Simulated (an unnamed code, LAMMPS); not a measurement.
# A frame of liquid (Cs,Li,Na)Cl from 1300 K, run at 600 K (98 atoms) in motion, part 2 of 2

How do the atoms of a frame of liquid (Cs,Li,Na)Cl from 1300 K, run at 600 K (98 atoms) move, and what local order do they keep?

unnamed code; Kohn-Sham DFT, PBEsol, PAW (set soft_2), plane waves.

The cell: 15 Cs, 21 Li, 13 Na and 49 Cl. The network of bonds at the start is that of the classical potential that made the cell. The cell was made at 1300 K but the dynamics is set to 600 K: the trajectory isn't one at 1300 K. The ion parameters were fitted for water, not for melts. Sampling is at Γ alone, for a cell whose shortest periodic width is 15 Å.

So far. Step 3 (Dynamics at 600 K): Over the second half of 59 fs the temperature averages 679 K, rising from about 633 to 718 K (means over the first and last quarter of that half). The conserved energy stays within 0.0053 meV/atom, peak to peak. From first frame to last Li has the largest mean square displacement, 0.49 Å² at the end; the farthest move is 1.23 Å. The run spans 0.06 ps, too short for its means to be equilibrium values.

## (4) Structure statistics late in the run

The g(r) is a mean over the second half.

Density 1.95 g/cm³, 36.30 Å³ an atom.

Mean of 16 frames. g(r), total and by pair (bins of 0.2 Å):

```tsv
r (Å)	total	Cl-Cl	Cl-Li	Cl-Cs	Cl-Na	Li-Li	Li-Cs
2.00	0.10	0.00	0.47	0.00	0.00	0.00	0.00
2.20	1.10	0.00	5.16	0.00	0.00	0.00	0.00
2.40	1.15	0.00	5.14	0.00	0.39	0.00	0.00
2.60	1.29	0.00	3.50	0.00	4.04	0.00	0.00
2.80	0.94	0.00	1.54	0.00	4.16	1.13	0.00
3.00	0.81	0.06	0.87	1.90	1.94	0.58	0.00
3.20	0.96	0.08	0.59	3.05	1.33	1.21	0.11
3.40	1.03	0.78	0.25	2.47	1.72	0.98	0.27
3.60	1.00	1.30	0.32	2.36	1.00	0.73	0.54
3.80	0.88	1.41	0.28	0.87	0.94	1.84	0.52
4.00	1.26	2.38	0.47	0.62	0.19	2.87	1.62
4.20	1.12	1.56	0.45	0.85	0.27	1.61	1.52
4.40	0.95	1.23	0.48	0.43	0.54	2.05	1.73
4.60	1.05	1.57	0.81	0.84	0.28	0.71	1.04
4.80	0.91	1.10	0.73	0.79	0.53	0.45	0.81
5.00	1.10	0.99	0.89	0.72	0.84	0.45	2.21
5.20	1.03	1.04	1.16	0.71	1.21	0.49	1.32
5.40	0.93	0.69	1.00	0.96	1.19	0.62	0.85
5.60	0.88	0.62	1.16	0.90	0.47	0.60	1.37
5.80	0.92	0.80	1.16	0.98	1.05	0.62	0.89
6.00	1.09	1.00	1.23	1.09	1.56	1.03	0.87
6.20	1.00	0.86	1.41	1.38	0.94	0.93	0.74
6.40	1.03	1.04	1.49	0.83	1.19	0.74	0.90
6.60	0.90	0.63	0.84	1.07	1.21	0.79	0.86
6.80	0.89	0.80	0.83	1.10	1.15	0.95	1.16
7.00	1.07	1.09	1.01	0.92	1.60	0.87	0.91
7.20	1.04	1.02	0.88	1.38	0.98	0.92	0.86
7.40	1.00	1.16	1.01	0.92	0.85	0.85	0.95
```

## (5) Single point at the last frame

The last frame is solved once more, with the analyses that the dynamics left out.

File input.yaml:

```yaml
crystal:
  lattice:
    - [15.2653, 0.0, 0.0]
    - [0.0, 15.2653, 0.0]
    - [0.0, 0.0, 15.2653]
  atoms:
    - { symbol: Cs, position: [0.70768, 0.40161, 0.91594] }
    - { symbol: Cs, position: [0.33575, 0.48653, 0.37389] }
    - { symbol: Cs, position: [0.57428, 0.6274, 0.53283] }
    - { symbol: Cs, position: [0.43632, 0.17364, 0.07758] }
    - { symbol: Cs, position: [0.13508, 0.96384, 0.44065] }
    - { symbol: Cs, position: [0.54495, 0.58011, 0.83309] }
    - { symbol: Cs, position: [0.2729, 0.23185, 0.3085] }
    - { symbol: Cs, position: [0.14409, 0.52612, 0.83379] }
    - { symbol: Cs, position: [0.65905, 0.01258, 0.29441] }
    - { symbol: Cs, position: [0.61162, 0.31441, 0.3337] }
    - { symbol: Cs, position: [0.48141, 0.85543, 0.06908] }
    - { symbol: Cs, position: [0.09542, 0.8112, 0.68283] }
    - { symbol: Cs, position: [0.79948, 0.12252, 0.11382] }
    - { symbol: Cs, position: [0.07094, 0.20696, 0.68028] }
    - { symbol: Cs, position: [0.34382, 0.45034, 0.02436] }
    - { symbol: Li, position: [0.89862, 0.97468, 0.89071] }
    - { symbol: Li, position: [0.04179, 0.07207, 0.23015] }
    - { symbol: Li, position: [0.33821, 0.19014, 0.57097] }
    - { symbol: Li, position: [0.84468, 0.67533, 0.78179] }
    - { symbol: Li, position: [0.27842, 0.15942, 0.76906] }
    - { symbol: Li, position: [0.08405, 0.64309, 0.4249] }
    - { symbol: Li, position: [0.81734, 0.55289, 0.09461] }
    - { symbol: Li, position: [0.1286, 0.05895, 0.96649] }
    - { symbol: Li, position: [0.55548, 0.10016, 0.47085] }
    - { symbol: Li, position: [0.3748, 0.96014, 0.29069] }
    - { symbol: Li, position: [0.89631, 0.88293, 0.16024] }
    - { symbol: Li, position: [0.38678, 0.71287, 0.79366] }
    - { symbol: Li, position: [0.67578, 0.90185, 0.78303] }
    - { symbol: Li, position: [0.78272, 0.99402, 0.58473] }
    - { symbol: Li, position: [0.17469, 0.96571, 0.15524] }
    - { symbol: Li, position: [0.8647, 0.53886, 0.30386] }
    - { symbol: Li, position: [0.888, 0.98655, 0.43947] }
    - { symbol: Li, position: [0.47895, 0.33362, 0.77837] }
    - { symbol: Li, position: [0.97193, 0.32435, 0.21788] }
    - { symbol: Li, position: [0.94112, 0.53682, 0.58482] }
    - { symbol: Li, position: [0.06093, 0.47418, 0.11543] }
    - { symbol: Na, position: [0.57372, 0.15071, 0.74705] }
    - { symbol: Na, position: [0.28623, 0.69236, 0.14857] }
    - { symbol: Na, position: [0.29769, 0.6134, 0.62518] }
    - { symbol: Na, position: [0.4229, 0.91338, 0.59307] }
    - { symbol: Na, position: [0.12081, 0.85752, 0.93067] }
    - { symbol: Na, position: [0.09498, 0.40284, 0.42795] }
    - { symbol: Na, position: [0.7529, 0.39125, 0.58116] }
    - { symbol: Na, position: [0.84126, 0.69541, 0.52527] }
    - { symbol: Na, position: [0.8992, 0.18847, 0.45353] }
    - { symbol: Na, position: [0.36182, 0.7736, 0.38557] }
    - { symbol: Na, position: [0.59825, 0.58727, 0.23283] }
    - { symbol: Na, position: [0.9829, 0.2318, 0.95103] }
    - { symbol: Na, position: [0.78305, 0.76968, 0.03262] }
    - { symbol: Cl, position: [0.11952, 0.40632, 0.25216] }
    - { symbol: Cl, position: [0.64097, 0.49775, 0.10566] }
    - { symbol: Cl, position: [0.35087, 0.84341, 0.2316] }
    - { symbol: Cl, position: [0.93779, 0.57299, 0.42944] }
    - { symbol: Cl, position: [0.89698, 0.47254, 0.17331] }
    - { symbol: Cl, position: [0.86347, 0.56338, 0.90857] }
    - { symbol: Cl, position: [0.50915, 0.75266, 0.72141] }
    - { symbol: Cl, position: [0.45676, 0.20239, 0.44724] }
    - { symbol: Cl, position: [0.87424, 0.03669, 0.30331] }
    - { symbol: Cl, position: [0.73173, 0.51131, 0.36726] }
    - { symbol: Cl, position: [0.62509, 0.36213, 0.69529] }
    - { symbol: Cl, position: [0.2227, 0.69391, 0.32737] }
    - { symbol: Cl, position: [0.49166, 0.96739, 0.44359] }
    - { symbol: Cl, position: [0.03702, 0.11246, 0.08282] }
    - { symbol: Cl, position: [0.30994, 0.79142, 0.57043] }
    - { symbol: Cl, position: [0.78646, 0.01259, 0.75109] }
    - { symbol: Cl, position: [0.03823, 0.91961, 0.22704] }
    - { symbol: Cl, position: [0.54031, 0.9756, 0.78545] }
    - { symbol: Cl, position: [0.24159, 0.70635, 0.81492] }
    - { symbol: Cl, position: [0.22204, 0.16864, 0.9058] }
    - { symbol: Cl, position: [0.48487, 0.64571, 0.35537] }
    - { symbol: Cl, position: [0.24988, 0.06761, 0.62375] }
    - { symbol: Cl, position: [0.35574, 0.50954, 0.74915] }
    - { symbol: Cl, position: [0.4146, 0.20759, 0.72493] }
    - { symbol: Cl, position: [0.41181, 0.37341, 0.19978] }
    - { symbol: Cl, position: [0.48993, 0.00985, 0.18559] }
    - { symbol: Cl, position: [0.15873, 0.60603, 0.0526] }
    - { symbol: Cl, position: [0.77179, 0.67944, 0.18006] }
    - { symbol: Cl, position: [0.03893, 0.77855, 0.49039] }
    [... 14 atom lines left out ...]
    - { symbol: Cl, position: [0.93259, 0.84089, 0.9857] }
    - { symbol: Cl, position: [0.21874, 0.27079, 0.53855] }
    - { symbol: Cl, position: [0.73903, 0.7802, 0.84513] }
    - { symbol: Cl, position: [0.06475, 0.20828, 0.2901] }
    - { symbol: Cl, position: [0.76693, 0.89667, 0.47604] }
    - { symbol: Cl, position: [0.95435, 0.06418, 0.545] }
kpoints:
  mp_grid: { grid: [1, 1, 1] }
hamiltonian:
  xc: pbesol
scf:
  occupations: { method: fixed }
output:
  forces: true
  stress: true
  populations: true
  dos:
    method: { smearing: { sigma: 0.15 } }
    de: 0.1
    projected: { site_lists: { Cl: [Cl], Cs: [Cs], Li: [Li], Na: [Na] } }
  eigenvalues: true
  write_density: true
  write_potential: true
  volumetric_format: npy
  elf: true
```

The run is started by

```
$ dft run input.yaml --threads 4 --pin off --max-ram 8192MiB --backend cpu --events-out ev --progress --plain --runs-dir out
```

Numbers of over 12 decimals in the logs are rounded to 6 here.

Log:

```text
[...]
Crystal: 98 atoms, lattice volume = 3557.263 Å³
Basis set: ecut = 420 eV, 69599 PW (Γ), exchange–correlation on 216×216×216 points (8 copies of the dense FFT grid, shifted against one another)
Bands: 427, of which v1, the nominal top of the filled ones, is band 329 counted from 1 (328 counted from 0)
Symmetry: 1 space group operations
[...]
k-points: 1
[...]
SCF iter   1: F=—  HF=-159376.997236 eV  |F-HF|=—  |Δ(HF+E_count)|=         —  Δρ=2.41e-3  dr2=3.38e-1  ethr=1.77e-3  ⟨swp⟩=6.0  Hψ=1371  notcnv=0  defer=95
[...]
SCF iter   8: F=-159376.903078 eV  HF=-159376.903078 eV  |F-HF|=2.24e-8  |Δ(HF+E_count)|=   4.47e-7  Δρ=7.61e-7  dr2=3.38e-8  ethr=1.52e-11  ⟨swp⟩=25.0  Hψ=4345  notcnv=0
SCF 1 converged in 8 iterations: F = -159376.903078 eV  dr2 = 3.38e-8
[...]
WARN: The input density's exchange-correlation potential varies sharply where the density is thin. Do not read a vacuum level from v_tot or v_xc, or from such a field of the output density. On a cell that repeats whose density bears no net charge and no dipole along the vacuum's axis use v_es (v_loc + v_h of the components); [...]
SCF converged after 8 iterations
Free energy (F): -159376.903078 eV
[...]
Internal energy: -159376.903078 eV  (E = F + TS)
E sigma→0 (E₀):  -159376.903078 eV
Fermi energy:    0.009915 eV
[...]
--- Forces (eV/Å), atoms counted from 1 ---
  atom   1  Cs     0.18100715    -0.09250612     0.08343513
  atom   2  Cs    -0.16099607     0.17366988    -0.28246306
  atom   3  Cs     0.36975627     0.01969915     0.40106261
  atom   4  Cs    -0.38652309     0.13839786    -0.13731396
  atom   5  Cs     0.01654905    -0.10228014     0.08411279
  atom   6  Cs     0.34285776    -0.03423009     0.31121501
  atom   7  Cs    -0.00416092     0.10707394     0.08607914
  atom   8  Cs    -0.32109020    -0.02195649     0.20368020
  atom   9  Cs     0.24652990    -0.09475938     0.86869711
  atom  10  Cs     0.14406855     0.35577021    -0.18359975
  atom  11  Cs     0.26413750    -0.33005858    -0.65909751
  atom  12  Cs     0.37492678     0.38476775     0.04328116
  atom  13  Cs     0.10782784    -0.06372937     0.28686694
  atom  14  Cs    -0.10411279    -0.14475995    -0.11845656
[...]
atom  97  Cl     0.34404954    -0.21870246     0.14401474
  atom  98  Cl     0.01436140    -0.28470851     0.24091454
  max |Σ_I F_I| component: 7.85e-5 eV/Å
--- Stress (GPa, compression-positive) ---
       -1.014460       0.004776       0.126975
        0.004775      -0.318249       0.025474
        0.126975       0.025474      -0.821744
  P = ⅓ Tr σ = -0.7182 GPa (-7.182 kbar)
--- Band table (eV) ---
[...]
--- Löwdin populations: 98 sites ---
  site symbol       q [e]
     0     Cs      8.1633
     1     Cs      8.1601
     2     Cs      8.1446
[...]
97     Cl      7.6771
  spilling = 0.004904 (of n_electrons = 658.000000)
```

Elapsed: 53 s, on 4 threads of Arm Neoverse V2, shared host; peak memory 4.3 GiB; 3.5 min of CPU time.

The program notes that the exchange-correlation potential is rough where the density is thin.

Read from the output:

| Quantity | Value |
| --- | --- |
| free energy | -159376.9031 eV |
| free energy per atom | -1626.2949 eV/atom |
| SCF cycles | 8 |
| pressure | -0.7182 GPa |
| r.m.s. force component | 0.3242 eV/Å |
| longest force | 1.326 eV/Å |
| Fermi energy | 0.009915 eV |
| gap (highest filled to lowest empty level) | 3.401 eV |
| spilling of the projection | 0.004904 |

Length of the force by element:

```tsv
element	coordination	atoms	mean length of the force (eV/Å)	spread	least	most
Cl	all	49	0.524	0.255	0.146	1.33
Cs	all	15	0.421	0.210	0.134	0.908
Li	all	21	0.542	0.283	0.175	1.29
Na	all	13	0.449	0.186	0.204	0.951
```

Löwdin charges by element (they lack the spilled electrons, 0.033 e an atom on average):

```tsv
element	coordination	atoms	mean charge (e)	spread	least	most
Cl	all	49	-0.693	0.02	-0.740	-0.652
Cs	all	15	0.844	0.0109	0.825	0.862
Li	all	21	0.709	0.0135	0.677	0.738
Na	all	13	0.741	0.0162	0.711	0.767
```

States in the cell by windows of 1 eV, zero at the Fermi level; the larger projections on atomic orbitals stand beside the total:

```tsv
from (eV)	to (eV)	total	Cl p	Cs p	Cl s
-14	-13	47.7	0.0	0.2	44.5
-13	-12	45.4	0.0	0.2	43.3
-12	-11	4.9	0.0	0.0	4.7
-11	-8	0.0	0.0	0.0	0.0
-8	-7	41.8	0.8	40.5	0.2
-7	-6	48.2	1.2	46.5	0.3
-6	-4	0.0	0.0	0.0	0.0
-4	-3	0.1	0.1	0.0	0.0
-3	-2	51.3	47.4	0.2	0.2
-2	-1	152.1	145.5	1.1	0.2
-1	0	86.4	83.8	0.7	0.1
0	1	4.0	3.9	0.0	0.0
1	3	0.0	0.0	0.0	0.0
3	4	2.4	0.1	0.0	0.3
4	5	21.8	1.4	0.1	1.2
```

With fixed occupations the program's Fermi level is the highest filled level; weight inside the gap is the broadening of levels at its edges.

Between -26 and -14 eV lie 108 more states.

The stored curve holds about 590 of the 658 electrons; the rest, give or take the few that broadening carries across the Fermi level, lie in deeper levels below its range.

The levels nearest the highest filled one (over half full), pooled over k-points and spins:

```tsv
level less the highest filled one (eV)	occupation
-0.217	2
-0.136	2
-0.130	2
-0.0866	2
-0.0587	2
0	2
3.40	0
4.06	0
4.16	0
4.30	0
4.47	0
4.51	0
```

Valence density in the ab plane at fractional z = 0.441, with atoms of Cs and Li and Na and Cl within 0.2 Å of it. It is the smooth field of the valence electrons, not physical close to the nuclei.

Ten steps, logarithmic in the rise over the least value, from '0' (0 e/Å³) to '9' (12 e/Å³), each cell a mean:
```
0124432443100000013553553100000122212686100
0023444442000000012455542100012345432110000
0011233320000000001122210000012455532100000
1221110000000000000000000000001344321000001
3443210000000001100000000000000011100000012
4443210000000012100000000000000000000000012
2332100000000000000000000000000000000000001
1123310000000000000111111100000000000000000
1147620000000000000112211110000000000123332
3112200000000000000011111110000000001245555
3100001111101111100000000000011111001245555
1000011221112333210000000000012221100123443
0001111111112333210000000000011221000001110
0037862000001222100000000000000000000000000
0148973000000000000000000000000000000000000
0012320000000000000000000000000000000000000
0000000000000000000110000000000000000000000
0000000011100000123443210000000000000000000
0000000000000000245555320000000000001477410
0000000000000000245555420000000000002799610
0000000000000000123443221001111110000244200
0000000000000000000111144201111100000000000
0000122110000000000112211000000000000000110
0013444431000000012355532100000000001464100
```
Columns run along a (15.3 Å), rows up along b (15.3 Å). Atoms in or near the plane, at fractional coordinates: Cs at (0.14, 0.96), Li at (0.89, 0.99), Na at (0.09, 0.40), Na at (0.90, 0.19), Cl at (0.94, 0.57), Cl at (0.46, 0.20), Cl at (0.49, 0.97).

Electrostatic potential energy in the ab plane at fractional z = 0.441, with atoms of Cs and Li and Na and Cl within 0.2 Å of it. With pseudopotentials it is smooth inside the atoms' cores, unlike the true potential.

Values in eV, 13 rows by 16 columns, each cell a mean:
```
  2 -19 -22  -8   4   5   4 -21 -20   5   6   4  -3  -3 -13   2
  5  -1  -5   2   4   4   4   3   4   6   6  -2 -19   2   5   5
 -5   2   6   6   5   0   0   4   5   5   6   6   5   5   6   6
  1   2   5   6   5   2   2   4   4   4   4   5   4   3   4   6
 -1 -19   1   6   6   5   5   4   2   1   3   5   4   4   1   0
  2   1   4   5   4   1   3   4   3   2   5   6   6   5 -18 -24
  4   2   3   4  -1 -11  -1   3   4   4   6   5   6   6   3   1
 -1 -23  -6   4   2  -1   2   4   4   4   4   5   6   6   6   5
  2  -5   1   5   5   5   5   5   4   2   2   4   5   5   5   5
  4   5   6   5   5   5   1  -8   3   3   3   5   5   3  -1   2
  5   6   6   5   5   5  -7 -25  -3   3   5   6   5  -4 -26  -4
  5   5   4   5   5   5   6   3  -6  -6   4   5   6   3   0   3
  4  -6 -12   0   5   5   6  -3  -5   2   5   6   5   0  -8   3
```
Columns run along a (15.3 Å; values clipped at the 3rd and 97th percentile), rows up along b (15.3 Å). Atoms in or near the plane, at fractional coordinates: Cs at (0.14, 0.96), Li at (0.89, 0.99), Na at (0.09, 0.40), Na at (0.90, 0.19), Cl at (0.94, 0.57), Cl at (0.46, 0.20), Cl at (0.49, 0.97).

Mean Löwdin charges: Cl -0.69, Cs +0.84, Li +0.71, Na +0.74 e (they miss 0.49 % of the electrons, so they add up to more than the cell's charge).

Local excerpt of 8 atoms (numbers count through the whole input) about Cl54, which bears the longest force; x, y, z are measured from there.

```tsv
atom	x	y	z	distance (Å)	bonds	Löwdin charge (e)	Fx	Fy	Fz (eV/Å)
Cl54	0.00	0.00	0.00	0.00	4	-0.65	1.04	-0.77	0.28
Li22	-1.22	1.23	-1.20	2.10	4	0.71	-0.81	0.60	-0.45
Li31	-0.49	1.01	1.99	2.29	3	0.72	-0.46	0.04	-0.10
Li34	1.14	-2.26	0.68	2.62	4	0.72	-0.01	-0.06	0.45
Li36	2.50	0.03	-0.88	2.65	4	0.71	0.28	0.39	-0.16
Cl77	-1.91	3.16	0.10	3.69	3	-0.69	0.26	-0.17	-0.16
Cl80	-1.27	-3.07	1.68	3.73	3	-0.71	0.33	-0.15	0.03
Cl50	3.40	-1.01	1.20	3.74	5	-0.68	-0.12	0.38	-0.01
```

The column of bonds counts only the pairs Cl-Li within 3.02 Å, Cl-Cs within 4.05 Å, Cl-Na within 3.14 Å; other neighbours, such as metal atoms beside each other in a compound, aren't counted, and periodic images can show an atom twice.

## (6) Results

```json
{
 "mean temperature, second half": "679 K",
 "temperature swing, second half": "32.44 K",
 "slope of the conserved energy against time, by least squares": "-0.06 meV/atom/ps",
 "free energy per atom": "-1626.2949 eV/atom",
 "pressure": "-0.7182 GPa",
 "r.m.s. force component": "0.3242 eV/Å",
 "gap (highest filled to lowest empty level)": "3.401 eV",
 "wall time of the 2 DFT runs": "18 min"
}
```

**Reading.** Over the second half of 59 fs the temperature averages 679 K, rising from about 633 to 718 K (means over the first and last quarter of that half). The conserved energy stays within 0.0053 meV/atom, peak to peak. The run spans 0.06 ps, too short for its means to be equilibrium values. Between filled and empty levels lie 3.40 eV (at Γ alone); a semilocal functional tends to put such gaps too low. In a disordered cell it changes from sample to sample and from frame to frame.

Caveats: The pressure of a single frame lacks the kinetic term, about 0.26 GPa here.

[Logs are printed without paths, hosts, clocks, repeated set-up lines and the standing remarks that a program may print on its own settings, such as how far it seeks lower states.]

[Hosts, paths, dates, database ids (printed as entryN), source tags and the programs' standing remarks are cut or masked in the printed files.]
